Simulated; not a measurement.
**linear Ta chain, moments started antiparallel: period, moment and channels by functional**

Aim: how far do the period, the moment and the conductance of the linear Ta chain, moments started antiparallel depend on the functional, the datasets and spin-orbit coupling, and at what cost?

Method: DFT PBE, plane waves, PAW; relaxation of a chain's period, in the first sound run; inputs show where later runs differ.

Report form: the programs' logs are mostly left out.

In doubt: too few empty bands were carried (steps 2, 6), so the values of those runs are not to be relied on.

### 1. Set-up

The cell holds 2 atoms: 2 Ta. Cell: a = 7.500 Å, b = 7.500 Å, c = 6.460 Å, α = 90.0°, β = 90.0°, γ = 90.0°. Vacuum lies along a and b. The structure's axis is c.

### 2. The relaxed wire, level PBE, cutoff 420 eV

Band widths follow the bond lengths, so the chain is relaxed first. The atoms and the third cell vector are free; the box across stays fixed as vacuum. Moments are seeded so that a magnetic state can form if it lies lower. A Fermi-Dirac smearing is set since the result may be a metal. The pressure printed is a third of the stress's trace over the whole box, vacuum included; only the stress along the axis is relaxed.

The input, input.yaml:

```yaml
crystal:
  lattice:
    - [7.5, 0.0, 0.0]
    - [0.0, 7.5, 0.0]
    - [0.0, 0.0, 6.46]
  atoms:
    - { symbol: Ta, position: [0.5, 0.5, 0.0], spin: 2.0 }
    - { symbol: Ta, position: [0.5, 0.5, 0.5], spin: -2.0 }
magnetization:
  spin_polarized: true
kpoints:
  mp_grid: { grid: [1, 1, 13] }
scf:
  occupations: { method: fermi_dirac, width: 0.05 }
hamiltonian:
  xc: pbe
relax:
  cell: { fix: [a, b, alpha, beta, gamma] }
  max_steps: 60
```

Started as:

```bash
dft run input.yaml --threads 4 --pin off --max-ram 8192MiB --backend cpu --events-out ev --progress --plain --runs-dir out
```

Elapsed: 22 s, on 4 threads of Arm Neoverse V2, shared host; peak memory 0.63 GiB; 82 s of CPU time.

Step by step:

| step | energy less that of the first step (eV) | largest force component (eV/Å) | pressure (GPa) | volume (Å³) |
| --- | --- | --- | --- | --- |
| 1 | 0.0000 | 0.0000 | -1.86 | 363.37 |
| 2 | -0.5923 | 0.0000 | -2.03 | 345.66 |
| 3 | -1.2229 | 0.0000 | -2.10 | 327.95 |
| 4 | -1.8376 | 0.0000 | -1.95 | 310.23 |
| 5 | -2.5086 | 0.0000 | -1.81 | 292.52 |
| 6 | -2.8413 | 0.0000 | -0.37 | 274.38 |
| 7 | -2.8436 | 0.0000 | -0.11 | 272.12 |
| 8 | -2.8441 | 0.0000 | -0.18 | 272.73 |
| 9* | -2.8149 | 0.0000 | -0.47 | 272.73 |
| 10 | -2.8203 | 0.0000 | -0.14 | 269.81 |
| 11 | -2.8207 | 0.0000 | -0.21 | 270.43 |
| 12* | -2.8206 | 0.0000 | -0.21 | 270.43 |

Relaxation steps marked * repeat the geometry before them on a plane-wave basis chosen anew for their cell, so energy and pressure can jump there.

Forces are held to the 16 operations that the run works with; a distortion that breaks them can't arise in this run.

| cell as run | before | after | change |
| --- | --- | --- | --- |
| c (Å) | 6.460 | 4.808 | -25.6 % |

The relaxed structure:

```cif
data_structure
_symmetry_space_group_name_H-M 'P 1'
_symmetry_Int_Tables_number 1
_cell_length_a 7.5000
_cell_length_b 7.5000
_cell_length_c 4.8076
_cell_angle_alpha 90.000
_cell_angle_beta 90.000
_cell_angle_gamma 90.000
_cell_volume 270.43
loop_
_atom_site_label
_atom_site_type_symbol
_atom_site_fract_x
_atom_site_fract_y
_atom_site_fract_z
_atom_site_occupancy
Ta1 Ta 0.50000 0.50000 0.00000 1
Ta2 Ta 0.50000 0.50000 0.50000 1
```

Numbers from this step:

```yaml
energy_at_zero_smearing: -19854.2231 eV
cell_length_along_the_wire: 4.808 Å
```

The cell's length comes to 4.808 Å with no moment. The two atoms stand evenly on a line, so the true period is half of it. That is -26 % against the start, more than a small adjustment.

### 3. The wire at its relaxed period, level PBE, cutoff 420 eV

This step: DFT PBE, plane waves, PAW; channels and complex bands of a perfect chain.

At the relaxed period the Bloch states of the perfect chain are found at each energy: those that move forward count the open channels, and those that decay describe how a disturbance dies away inside the wire itself. An energy step of 0.035 eV is under the 0.039 eV that the program asks for its thermal average at 300 K.

The input, input.yaml:

```yaml
crystal:
  lattice:
    - [7.5, 0.0, 0.0]
    - [0.0, 7.5, 0.0]
    - [0.0, 0.0, 4.8076481285]
  atoms:
    - { symbol: Ta, position: [0.5, 0.5, 0.0] }
    - { symbol: Ta, position: [0.5, 0.5, 0.5] }
kpoints:
  mp_grid: { grid: [1, 1, 17] }
  band_path: { path: ["Γ", Z], npoints: 60 }
scf:
  occupations: { method: fermi_dirac, width: 0.05 }
hamiltonian:
  xc: pbe
output:
  transmission:
    e_range: [-2, 2]
    de: 0.035
    kmesh: [1, 1]
    reduced_basis: true
    leads: [[0, 0]]
  dos: { projected: true, e_range: [-6, 4] }
  write_potential: true
  write_density: true
  volumetric_format: npy
  elf: true
```

The job ended after 12 s (4 threads; peak memory 0.53 GiB).

Numbers from this step:

| Property | Result |
| --- | --- |
| energy at zero smearing | -19854.2319 eV |
| channels at the energy nearest the Fermi level, one spin | 6 |
| conductance of the lead as this run defines it | 6.000 G₀ |
| band gap | 0 eV |

Table of open channels of the lead, one spin by energy, zero at the Fermi level:

energy (eV), open channels of the lead, one spin and a bar from the least value:
```
    -2.00       3.00 
    -1.90       3.00 
    -1.79       3.00 
    -1.69       4.00 ##########
    -1.58       4.00 ##########
    -1.48       4.00 ##########
    -1.37       4.00 ##########
    -1.23       4.00 ##########
    -1.12       4.00 ##########
    -1.02       4.00 ##########
    -0.92       4.00 ##########
    -0.81       4.00 ##########
    -0.70       4.00 ##########
    -0.60       4.00 ##########
    -0.49       4.00 ##########
    -0.39       4.00 ##########
    -0.28       4.00 ##########
    -0.18       6.00 ##############################
    -0.07       6.00 ##############################
    -0.01       6.00 ##############################
     0.07       6.00 ##############################
     0.17       6.00 ##############################
     0.28       6.00 ##############################
     0.38       6.00 ##############################
     0.48       6.00 ##############################
     0.59       6.00 ##############################
     0.69       6.00 ##############################
     0.80       6.00 ##############################
     0.91       6.00 ##############################
     1.01       6.00 ##############################
     1.11       6.00 ##############################
     1.22       6.00 ##############################
     1.36       6.00 ##############################
     1.47       6.00 ##############################
     1.57       6.00 ##############################
     1.68       4.00 ##########
     1.78       4.00 ##########
     1.89       4.00 ##########
     1.99       4.00 ##########
```

The slowest values at each energy, most degenerate partners merged, listed up to 1.5 1/Å. The Im kz of the slowest decaying states by energy, zero at the Fermi level:

| energy (eV) | decay 1 (Å⁻¹) | decay 2 (Å⁻¹) | decay 3 (Å⁻¹) | decay 4 (Å⁻¹) |
| --- | --- | --- | --- | --- |
| -2.000 | 0.236 | 0.771 | 0.789 | 1.15 |
| -1.790 | 0.115 | 0.725 | 0.745 | 1.12 |
| -1.615 | 0.685 | 0.705 | 1.10 | 1.20 |
| -1.405 | 0.632 | 0.653 | 1.07 | 1.18 |
| -1.195 | 0.573 | 0.596 | 1.05 | 1.15 |
| -0.985 | 0.506 | 0.531 | 1.02 | 1.13 |
| -0.810 | 0.441 | 0.469 | 0.993 | 1.11 |
| -0.600 | 0.345 | 0.380 | 0.963 | 1.08 |
| -0.390 | 0.206 | 0.258 | 0.931 | 1.05 |
| -0.215 | 0.0106 | 0.904 | 1.03 | 1.22 |
| -0.005 | 0.869 | 1.01 | 1.20 | 1.35 |
| 0.205 | 0.833 | 0.977 | 1.17 | 1.33 |
| 0.415 | 0.794 | 0.948 | 1.15 | 1.31 |
| 0.590 | 0.760 | 0.923 | 1.13 | 1.29 |
| 0.800 | 0.715 | 0.892 | 1.10 | 1.27 |
| 1.010 | 0.666 | 0.860 | 1.08 | 1.25 |
| 1.185 | 0.619 | 0.833 | 1.05 | 1.23 |
| 1.395 | 0.551 | 0.798 | 1.03 | 1.20 |
| 1.605 | 0.454 | 0.762 | 0.996 | 1.18 |
| 1.815 | 0.308 | 0.724 | 0.966 | 1.16 |

Electronic bands along the path, in eV, zero at the Fermi level:

| point | band 10 | band 11 | band 12 | band 13 | band 14 | band 15 | band 16 | band 17 |
| --- | --- | --- | --- | --- | --- | --- | --- | --- |
| Γ | -2.32 | -2.32 | -1.72 | -0.28 | -0.21 | 1.66 | 1.66 | 2.12 |
| halfway | -1.71 | -1.71 | -1.10 | 0.00 | 0.06 | 0.81 | 1.36 | 1.36 |
| Z | -1.06 | -0.13 | -0.13 | -0.13 | -0.13 | 0.75 | 0.75 | 0.80 |

ELF in the ca plane at fractional y = 0.500, with atoms of Ta within 0.2 Å of it. It is the smooth field of the valence electrons, not physical close to the nuclei.

Ten even steps from '0' (0.02) to '9' (0.68), each cell a mean:
```
00000000000000
00000000000000
11121111112111
22343322234332
23566432356643
23687432368753
12587421258742
54465445446544
99554799955579
49745975974597
17845941784594
99645899964589
76465577646557
22576322257632
23687422368742
23576432357643
23454322345432
12222211122221
11111111111111
00000000000000
00000000000000
```
Columns run along c (4.8 Å), rows up along a (7.5 Å). Atoms in or near the plane, at fractional coordinates: Ta at (0.00, 0.50), Ta at (0.50, 0.50).

Valence density in the ca plane at fractional y = 0.500, with atoms of Ta within 0.2 Å of it. It is the smooth field of the valence electrons, not physical close to the nuclei.

Ten even steps from '_' (0.0 e/Å³) to '@' (4.3 e/Å³), each cell a mean:
```
____________________________
____________________________
____________________________
____________________________
____________________________
____________________________
____________________________
....________......________..
##++::....--**##++::....--**
@@@@==..::**@@@@@@==..::**@@
%%@@++..::##@@%%@@==..::##@@
@@##--....++%%@@##--....==%%
--::..____..----::..____..--
____________________________
____________________________
____________________________
____________________________
____________________________
____________________________
____________________________
____________________________
```
Columns run along c (4.8 Å), rows up along a (7.5 Å). Atoms in or near the plane, at fractional coordinates: Ta at (0.00, 0.50), Ta at (0.50, 0.50).

Electrostatic potential energy in the ca plane at fractional y = 0.500, with atoms of Ta within 0.2 Å of it. With pseudopotentials it is smooth inside the atoms' cores, unlike the true potential.

Ten even steps from '0' (-69 eV) to '9' (3 eV), each cell a mean:
```
99999999999999
99999999999999
99999999999999
99999999999999
99999999999999
99999999999999
89999988999998
67899876789987
34788633478863
01577300157730
01576300057630
13687521368752
56888755688875
88999888899988
99999999999999
99999999999999
99999999999999
99999999999999
99999999999999
99999999999999
99999999999999
```
Columns run along c (4.8 Å; values clipped at the 3rd and 97th percentile), rows up along a (7.5 Å). Atoms in or near the plane, at fractional coordinates: Ta at (0.00, 0.50), Ta at (0.50, 0.50).

By hand: the program gives 8.2643 × 10^14 S/m² over the cell's cross-section of 56.25 Å² = 5.625 × 10^-19 m², so one cell conducts 4.649 × 10^-4 S. Divided by G0 = 2e²/h = 7.748 × 10^-5 S this is 6.00 G0, a resistance of 2.15 kΩ.

At the computed energy nearest the Fermi level there are 6 channels a spin, and the thermal average gives 6.00 G₀.

### 4. Relaxation of atoms and period

This step: DFT RPBE, plane waves, PAW; relaxation of a chain's period.

The relaxation is repeated under another functional. RPBE strengthens the exchange enhancement and tends to longer, weaker bonds than PBE.

The input, input.yaml:

```yaml
crystal:
  lattice:
    - [7.5, 0.0, 0.0]
    - [0.0, 7.5, 0.0]
    - [0.0, 0.0, 6.46]
  atoms:
    - { symbol: Ta, position: [0.5, 0.5, 0.0], spin: 2.0 }
    - { symbol: Ta, position: [0.5, 0.5, 0.5], spin: -2.0 }
magnetization:
  spin_polarized: true
kpoints:
  mp_grid: { grid: [1, 1, 13] }
scf:
  occupations: { method: fermi_dirac, width: 0.05 }
hamiltonian:
  xc: rpbe
relax:
  cell: { fix: [a, b, alpha, beta, gamma] }
  max_steps: 60
```

The job ended after 39 s (4 threads; peak memory 0.62 GiB; 2.5 min of CPU time).

Relaxation path:

| step | energy less that of the first step (eV) | largest force component (eV/Å) | pressure (GPa) | volume (Å³) |
| --- | --- | --- | --- | --- |
| 1 | 0.0000 | 0.0000 | -1.70 | 363.37 |
| 2 | -0.5369 | 0.0000 | -1.85 | 345.66 |
| 3 | -1.1021 | 0.0000 | -1.88 | 327.95 |
| 4 | -1.6380 | 0.0000 | -1.68 | 310.23 |
| 5 | -2.0399 | 0.0000 | -1.09 | 292.52 |
| 6 | -2.3788 | 0.0000 | -0.22 | 275.19 |
| 7 | -2.3787 | 0.0000 | -0.12 | 274.36 |
| 8 | -2.3790 | 0.0000 | -0.18 | 274.88 |
| 9* | -2.2884 | 0.0000 | -0.46 | 274.88 |
| 10 | -2.2937 | 0.0000 | -0.12 | 271.80 |
| 11 | -2.2943 | 0.0000 | -0.21 | 272.56 |
| 12* | -2.2942 | 0.0000 | -0.21 | 272.56 |

Relaxation steps marked * repeat the geometry before them on a plane-wave basis chosen anew for their cell, so energy and pressure can jump there. Relaxation step 7 was tried and not accepted.

The run keeps the 16 symmetry operations that it works with, so distortions that break them were not tested.

| cell as run | before | after | change |
| --- | --- | --- | --- |
| c (Å) | 6.460 | 4.845 | -25.0 % |

The relaxed structure:

```xyz
2
Lattice="7.5000 0.0000 0.0000 0.0000 7.5000 0.0000 0.0000 0.0000 4.8454" Properties=species:S:1:pos:R:3
Ta    3.7500    3.7500    0.0000
Ta    3.7500    3.7500    2.4227
```

The cell's length comes to 4.845 Å, +0.8 % against the first run, with no moment. The two atoms stand evenly on a line, so the true period is half of it. That is -25 % against the start, more than a small adjustment.

The cell shrank by 25.0 % in its periodic edges.

### 5. Bands of the perfect wire, level RPBE, cutoff 420 eV

This step: DFT RPBE, plane waves, PAW; channels and complex bands of a perfect chain.

The channels are counted again under RPBE, at the period that it gave.

The input, input.yaml:

```yaml
crystal:
  lattice:
    - [7.5, 0.0, 0.0]
    - [0.0, 7.5, 0.0]
    - [0.0, 0.0, 4.8454345269]
  atoms:
    - { symbol: Ta, position: [0.5, 0.5, 0.0] }
    - { symbol: Ta, position: [0.5, 0.5, 0.5] }
kpoints:
  mp_grid: { grid: [1, 1, 17] }
  band_path: { path: ["Γ", Z], npoints: 60 }
scf:
  occupations: { method: fermi_dirac, width: 0.05 }
hamiltonian:
  xc: rpbe
output:
  transmission:
    e_range: [-2, 2]
    de: 0.035
    kmesh: [1, 1]
    reduced_basis: true
    leads: [[0, 0]]
  dos: { projected: true, e_range: [-6, 4] }
```

It took 13 s on 4 threads; peak memory 0.55 GiB; 46 s of CPU time.

At the computed energy nearest the Fermi level there are 6 channels a spin, and the thermal average gives 6.00 G₀.

### 6. The relaxed wire

This step: DFT PBEsol, plane waves, PAW; relaxation of a chain's period.

The relaxation is repeated under another functional. PBEsol weakens PBE's gradient terms and usually lands between LDA and PBE.

The input, input.yaml:

```yaml
crystal:
  lattice:
    - [7.5, 0.0, 0.0]
    - [0.0, 7.5, 0.0]
    - [0.0, 0.0, 6.46]
  atoms:
    - { symbol: Ta, position: [0.5, 0.5, 0.0], spin: 2.0 }
    - { symbol: Ta, position: [0.5, 0.5, 0.5], spin: -2.0 }
magnetization:
  spin_polarized: true
kpoints:
  mp_grid: { grid: [1, 1, 13] }
scf:
  occupations: { method: fermi_dirac, width: 0.05 }
hamiltonian:
  xc: pbesol
relax:
  cell: { fix: [a, b, alpha, beta, gamma] }
  max_steps: 60
```

It took 25 s on 4 threads; peak memory 0.63 GiB; 91 s of CPU time.

Step by step:

| step | energy less that of the first step (eV) | largest force component (eV/Å) | pressure (GPa) | volume (Å³) |
| --- | --- | --- | --- | --- |
| 1 | 0.0000 | 0.0000 | -1.99 | 363.37 |
| 2 | -0.6412 | 0.0000 | -2.19 | 345.66 |
| 3 | -1.3343 | 0.0000 | -2.31 | 327.95 |
| 4 | -2.0331 | 0.0000 | -2.25 | 310.23 |
| 5 | -2.8694 | 0.0000 | -2.11 | 292.52 |
| 6 | -3.3258 | 0.0000 | -0.77 | 274.35 |
| 7 | -3.3501 | 0.0000 | -0.10 | 266.50 |
| 8 | -3.3512 | 0.0000 | -0.19 | 267.66 |
| 9* | -3.3509 | 0.0000 | -0.32 | 267.66 |
| 10 | -3.3519 | 0.0000 | -0.19 | 266.56 |
| 11* | -3.3519 | 0.0000 | -0.19 | 266.56 |

Relaxation steps marked * repeat the geometry before them on a plane-wave basis chosen anew for their cell, so energy and pressure can jump there.

Forces are held to the 16 operations that the run works with; a distortion that breaks them can't arise in this run.

| cell as run | before | after | change |
| --- | --- | --- | --- |
| c (Å) | 6.460 | 4.739 | -26.6 % |

Final coordinates:

```cif
data_structure
_symmetry_space_group_name_H-M 'P 1'
_symmetry_Int_Tables_number 1
_cell_length_a 7.5000
_cell_length_b 7.5000
_cell_length_c 4.7389
_cell_angle_alpha 90.000
_cell_angle_beta 90.000
_cell_angle_gamma 90.000
_cell_volume 266.56
loop_
_atom_site_label
_atom_site_type_symbol
_atom_site_fract_x
_atom_site_fract_y
_atom_site_fract_z
_atom_site_occupancy
Ta1 Ta 0.50000 0.50000 0.00000 1
Ta2 Ta 0.50000 0.50000 0.50000 1
```

The cell's length comes to 4.739 Å, -1.4 % against the first run, with no moment. The two atoms stand evenly on a line, so the true period is half of it. That is -27 % against the start, more than a small adjustment.

### 7. The perfect wire, level PBEsol, cutoff 420 eV

This step: DFT PBEsol, plane waves, PAW; channels and complex bands of a perfect chain.

The channels are counted again under PBEsol, at the period that it gave.

The input, input.yaml:

```yaml
crystal:
  lattice:
    - [7.5, 0.0, 0.0]
    - [0.0, 7.5, 0.0]
    - [0.0, 0.0, 4.7388594918]
  atoms:
    - { symbol: Ta, position: [0.5, 0.5, 0.0] }
    - { symbol: Ta, position: [0.5, 0.5, 0.5] }
kpoints:
  mp_grid: { grid: [1, 1, 17] }
  band_path: { path: ["Γ", Z], npoints: 60 }
scf:
  occupations: { method: fermi_dirac, width: 0.05 }
hamiltonian:
  xc: pbesol
output:
  transmission:
    e_range: [-2, 2]
    de: 0.035
    kmesh: [1, 1]
    reduced_basis: true
    leads: [[0, 0]]
  dos: { projected: true, e_range: [-6, 4] }
```

The job ended after 12 s (4 threads; peak memory 0.53 GiB).

Table of open channels of the lead, one spin by energy, zero at the Fermi level:

energy (eV), open channels of the lead, one spin and a bar from the least value:
```
    -2.00       3.00 
    -1.90       3.00 
    -1.79       4.00 ##########
    -1.69       4.00 ##########
    -1.58       4.00 ##########
    -1.48       4.00 ##########
    -1.37       4.00 ##########
    -1.23       4.00 ##########
    -1.12       4.00 ##########
    -1.02       4.00 ##########
    -0.92       4.00 ##########
    -0.81       4.00 ##########
    -0.70       4.00 ##########
    -0.60       4.00 ##########
    -0.49       4.00 ##########
    -0.39       4.00 ##########
    -0.28       5.00 ####################
    -0.18       6.00 ##############################
    -0.07       6.00 ##############################
    -0.01       6.00 ##############################
     0.07       6.00 ##############################
     0.17       6.00 ##############################
     0.28       6.00 ##############################
     0.38       6.00 ##############################
     0.48       6.00 ##############################
     0.59       6.00 ##############################
     0.69       6.00 ##############################
     0.80       6.00 ##############################
     0.91       6.00 ##############################
     1.01       6.00 ##############################
     1.11       6.00 ##############################
     1.22       6.00 ##############################
     1.36       6.00 ##############################
     1.47       6.00 ##############################
     1.57       6.00 ##############################
     1.68       6.00 ##############################
     1.78       4.00 ##########
     1.89       4.00 ##########
     1.99       4.00 ##########
```

At the computed energy nearest the Fermi level there are 6 channels a spin, and the thermal average gives 6.00 G₀.

[end of part 1 of 2]

[Logs are printed without paths, hosts, clocks, repeated set-up lines and the standing remarks that a program may print on its own settings, such as how far it seeks lower states.]

[Hosts, paths, dates, database ids (printed as entryN), source tags and the programs' standing remarks are cut or masked in the printed files.]
